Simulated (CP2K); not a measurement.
Two runs for the C K edge of methyl vinyl ketone. Run A: CP2K XAS_TDP, all-electron GAPW, PBEh(45%), aug-cc-pVDZ, TDA, no relativity. Run B differs in one setting.

First lines with a strength over 0.0015. A:

```csv
atom,energy (eV),states,"strength, one atom"
C1 (bonded to C and 2 H),280.12,1,0.0531
,284.57,1,0.0083
,285.32,1,0.0104
,285.58,1,0.0055
,285.68,1,0.0040
C2 (bonded to 2 C and H),280.60,1,0.0338
,284.21,1,0.0209
,284.31,1,0.0124
,285.42,1,0.0045
,285.44,1,0.0017
C3 (bonded to 2 C and O),281.72,1,0.0624
,286.60,1,0.0119
,288.37,1,0.0045
,288.48,1,0.0029
,289.30,1,0.0036
C4 (bonded to C and 3 H),283.88,1,0.0072
,284.39,1,0.0219
,284.86,1,0.0175
,285.35,1,0.0053
,285.62,1,0.0026
```

B:

```csv
atom,energy (eV),states,"strength, one atom"
C1 (bonded to C and 2 H),280.09,1,0.0525
,285.93,1,0.0263
,286.00,1,0.0063
,286.66,1,0.0231
,288.45,1,0.0069
C2 (bonded to 2 C and H),280.64,1,0.0336
,284.33,1,0.0219
,285.57,1,0.0318
,287.85,1,0.0129
,288.57,1,0.0017
C3 (bonded to 2 C and O),281.77,1,0.0620
,286.86,1,0.0125
,289.24,1,0.0072
,289.92,1,0.0108
,290.20,1,0.0060
C4 (bonded to C and 3 H),284.93,1,0.0262
,285.27,1,0.0241
,285.79,1,0.0377
,287.11,1,0.0257
,287.38,1,0.0095
```

**Question.** Which was it: GW2X switched on, scalar relativity switched on, the functional, the basis?

The basis (basis from aug-cc-pVDZ to 6-31G*; the lines alone don't name the new value). A basis moves diffuse and continuum lines far more than the leading valence line. Against PBEh(45%) in aug-cc-pVDZ, the leading lines move by -0.03 eV (C1, to 280.09), +0.04 eV (C2, to 280.64) and +0.05 eV (C3, to 281.77). For C4 the rule picks another line of the list in the two runs, so no shift is given. The next line of C1 over the strength cut lies 5.84 eV higher, against 4.45.

What the underlying runs cost (CP2K, PBEh(45%), all-electron, C4H6O, 11 atoms), all on 2 threads of Arm Neoverse V1, shared host:

| run | basis | wall time |
| --- | --- | --- |
| core-level spectrum | aug-cc-pVDZ | 95 s |
| core-level spectrum (altered settings) | 6-31G* | 48 s |

[Banner, clock and machine lines of the logs are left out without a mark of their own.]

[Logs are printed without paths, hosts, clocks, repeated set-up lines and the standing remarks that a program may print on its own settings, such as how far it seeks lower states.]

[Hosts, paths, dates, database ids (printed as entryN), source tags and the programs' standing remarks are cut or masked in the printed files.]
